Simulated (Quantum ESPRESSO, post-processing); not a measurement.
# H on fcc sites of Al(111): a series in the coverage, part 2 of 2

What law, if any, do the results for H on fcc sites of Al(111) follow against the coverage?

Quantum ESPRESSO 7.5; plane-wave DFT, PBE, GBRV ultrasoft pseudopotentials.

So far. Step 8 (SCF with pw.x, 0.1111 ML): Inside the slab this potential holds the local part of the pseudopotentials, which can be repulsive at the nuclei; only its value in the vacuum has a meaning of its own. Step 9 (Relaxing the ions, 0.75 ML): The relaxation lowers the energy by 17 meV an atom. On the free atoms the largest force ends at 0.041 eV/Å.

**10. Ground state, 0.75 ML**

Input file m7.esm.in:

```
&control
  prefix = 'm7.esm'
  outdir = './out'
  pseudo_dir = './pseudo'
  calculation = 'scf'
  tprnfor = .true.
/
&system
  ibrav = 0
  nat = 15
  ntyp = 2
  ecutwfc = 40
  ecutrho = 200
  occupations = 'smearing'
  smearing = 'mv'
  degauss = 0.02
  assume_isolated = 'esm'
  esm_bc = 'bc1'
/
&electrons
  conv_thr = 1e-07
  mixing_beta = 0.25
  electron_maxstep = 160
  mixing_mode = 'local-TF'
  mixing_ndim = 12
/
ATOMIC_SPECIES
  Al  26.9815  al_pbe_v1.uspp.F.UPF
  H   1.0080  h_pbe_v1.4.uspp.F.UPF
CELL_PARAMETERS angstrom
  5.71278582737038 0.00000000000000 0.00000000000000
  2.85639291368519 4.94741765288245 0.00000000000000
  0.00000000000000 0.00000000000000 19.40094319089105
ATOMIC_POSITIONS crystal
  Al  0.000000000000 0.500000000000 -0.143018355600
  Al  0.500000000000 0.000000000000 -0.143018355600
  Al  0.500000000000 0.500000000000 -0.143018355600
  Al  0.000000000000 0.000000000000 -0.143018355600
  Al  0.166666666700 0.666666666700 -0.022805898600
  Al  0.666666666700 0.166666666700 -0.022805898600
  Al  0.666666666700 0.666666666700 -0.022805898600
  Al  0.166666666700 0.166666666700 -0.022805898600
  Al  0.838713061400 0.322573877000 0.093604664600
  Al  0.322573877000 0.838713061400 0.093604664600
  Al  0.333333333300 0.333333333300 0.094188119700
  Al  0.838713061400 0.838713061400 0.093604664600
  H   0.005887014500 0.497056492700 0.143018355600
  H   0.497056492700 0.005887014500 0.143018355600
  H   0.497056492700 0.497056492700 0.143018355600
K_POINTS automatic
  5 5 1 0 0 0
```

Command:

```sh
$ OMP_NUM_THREADS=1 mpirun -n 4 pw.x -nk 2 -in m7.esm.in > m7.esm.out
```

The job ended after 1.9 min (4 MPI ranks of Arm Neoverse V1, shared host; peak memory 0.63 GiB).

Numbers from this step:

| Property | Result |
| --- | --- |
| free energy | -1138.9397 eV |
| Fermi energy | -3.764 eV |
| vacuum line at the lower end of the cell, over the Fermi level | 3.898 eV |
| vacuum line at the upper end of the cell, over the Fermi level | 3.630 eV |

Inside the slab this potential holds the local part of the pseudopotentials, which can be repulsive at the nuclei; only its value in the vacuum has a meaning of its own.

**11. Relaxing the ions, 1 ML**

System of this step: Al(111), 3 layers, 1 sites a cell, 1 H on fcc sites. The cell holds 4 atoms: 3 Al and 1 H. Cell: a = 2.856 Å, b = 2.856 Å, c = 19.401 Å, α = 90.0°, β = 90.0°, γ = 60.0°. It derives from Al. Vacuum lies along c.

Input file m8.relax.in:

```
&control
  prefix = 'm8.relax'
  outdir = './out'
  pseudo_dir = './pseudo'
  nstep = 70
  forc_conv_thr = 0.0015
  calculation = 'relax'
/
&system
  ibrav = 0
  nat = 4
  ntyp = 2
  ecutwfc = 40
  ecutrho = 200
  occupations = 'smearing'
  smearing = 'mv'
  degauss = 0.02
/
&electrons
  conv_thr = 1e-07
  mixing_beta = 0.3
  electron_maxstep = 120
  mixing_mode = 'local-TF'
/
&ions
/
ATOMIC_SPECIES
  Al  26.9815  al_pbe_v1.uspp.F.UPF
  H   1.0080  h_pbe_v1.4.uspp.F.UPF
CELL_PARAMETERS angstrom
  2.85639291368519 0.00000000000000 0.00000000000000
  1.42819645684260 2.47370882644123 0.00000000000000
  0.00000000000000 0.00000000000000 19.40094319089105
ATOMIC_POSITIONS crystal
  Al  0.000000000000 0.000000000000 0.359876193033 0 0 0
  Al  0.333333333400 0.333333333400 0.480088649967 0 0 0
  Al  0.666666666700 0.666666666700 0.600301106901
  H   0.000000000000 0.000000000000 0.640123806967
K_POINTS automatic
  9 9 1 0 0 0
```

Command:

```sh
$ OMP_NUM_THREADS=1 mpirun -n 4 pw.x -nk 4 -in m8.relax.in > m8.relax.out
```

The job ended after 27 s (4 MPI ranks; peak memory 0.3 GiB).

Step by step:

```tsv
step	energy less that of the first step (eV)	largest force (eV/Å)
1	0.0000	0.9902
2	-0.0258	0.8428
3	-0.0491	0.6703
4	-0.0734	0.3939
5	-0.0851	0.0207
6	-0.0851	0.0062
```

The atoms that moved most (Å):

```tsv
atom	dx	dy	dz	length
Al3	0.000	0.000	-0.121	0.121
H4	0.000	0.000	0.072	0.072
```

The relaxation lowers the energy by 21 meV an atom. On the free atoms the largest force ends at 0.006 eV/Å.

Read from the output:

```
free energy  : -288.6072 eV
Fermi energy : 0.7359 eV
```

**12. Self-consistent run, 1 ML**

Input file m8.esm.in:

```
&control
  prefix = 'm8.esm'
  outdir = './out'
  pseudo_dir = './pseudo'
  calculation = 'scf'
  tprnfor = .true.
/
&system
  ibrav = 0
  nat = 4
  ntyp = 2
  ecutwfc = 40
  ecutrho = 200
  occupations = 'smearing'
  smearing = 'mv'
  degauss = 0.02
  assume_isolated = 'esm'
  esm_bc = 'bc1'
/
&electrons
  conv_thr = 1e-07
  mixing_beta = 0.25
  electron_maxstep = 160
  mixing_mode = 'local-TF'
  mixing_ndim = 12
/
ATOMIC_SPECIES
  Al  26.9815  al_pbe_v1.uspp.F.UPF
  H   1.0080  h_pbe_v1.4.uspp.F.UPF
CELL_PARAMETERS angstrom
  2.85639291368519 0.00000000000000 0.00000000000000
  1.42819645684260 2.47370882644123 0.00000000000000
  0.00000000000000 0.00000000000000 19.40094319089105
ATOMIC_POSITIONS crystal
  Al  0.000000000000 0.000000000000 -0.141991912400
  Al  0.333333333400 0.333333333400 -0.021779455400
  Al  0.666666666700 0.666666666700 0.092213058300
  H   0.000000000000 0.000000000000 0.141991912400
K_POINTS automatic
  9 9 1 0 0 0
```

Command:

```sh
$ OMP_NUM_THREADS=1 mpirun -n 4 pw.x -nk 4 -in m8.esm.in > m8.esm.out
```

The job ended after 20 s (4 MPI ranks; peak memory 0.31 GiB; 78 s of CPU time).

Numbers from this step:

| Property | Result |
| --- | --- |
| free energy | -288.6071 eV |
| Fermi energy | -3.679 eV |
| vacuum line at the lower end of the cell, over the Fermi level | 3.785 eV |
| vacuum line at the upper end of the cell, over the Fermi level | 3.572 eV |

Inside the slab this potential holds the local part of the pseudopotentials, which can be repulsive at the nuclei; only its value in the vacuum has a meaning of its own.

**13. The series side by side**

The series in one table:

```tsv
the coverage	adsorption energy an atom, from the free molecule (eV)	work function of the upper face (eV)	work function of the lower face (eV)
0 ML	-	3.789	3.789
0.1111 ML	-	3.8	3.851
0.1667 ML	-	3.793	3.857
0.25 ML	-	3.778	3.889
0.3333 ML	-	3.753	3.888
0.5 ML	0.182	3.66	3.836
0.6667 ML	0.2145	3.563	3.794
0.75 ML	0.2625	3.63	3.898
1 ML	0.2878	3.572	3.785
```

**14. The arithmetic**

At 1 ML: E_ads = [-288.6071 − 1 × (-273.0427)]/1 − (-31.7044)/2 = 0.288 eV. Cells and meshes differ along the series, and any error of the slab's energy is multiplied by the number of slab cells an adsorbate, so no value is given under half a monolayer.

**15. Outcome**

- adsorption energy an atom, from the free molecule, at 0.5 ML and at 1 ML: 0.18, 0.29 eV
- work function of the upper face, at 0 ML and at 1 ML: 3.79, 3.57 eV

In words: The series holds 9 members (PBE, GBRV ultrasoft). From 0.5 ML to 1 ML the adsorption energy an atom, from the free molecule rises from 0.18 to 0.29 eV. From 0 ML to 1 ML the work function of the upper face goes from 3.79 to 3.57 eV by way of 3.80 at 0.1111 ML. The untouched lower face should keep its work function but moves by 0.11 eV, since the slab is thin and cells, meshes or relaxed layers differ between members; changes of the upper face are uncertain by about as much. Thin slabs, one site and one ordered pattern a coverage; no reconstruction or subsurface sites; meshes differ a little between cells.

[Logs are printed without paths, hosts, clocks, repeated set-up lines and the standing remarks that a program may print on its own settings, such as how far it seeks lower states.]

[Hosts, paths, dates, database ids (printed as entryN), source tags and the programs' standing remarks are cut or masked in the printed files.]

[Maps of the electrostatic potential energy from the unnamed code leave out the sawtooth potential of an applied field or a dipole correction, so their vacuum need not be flat; planar profiles and work functions include it.]
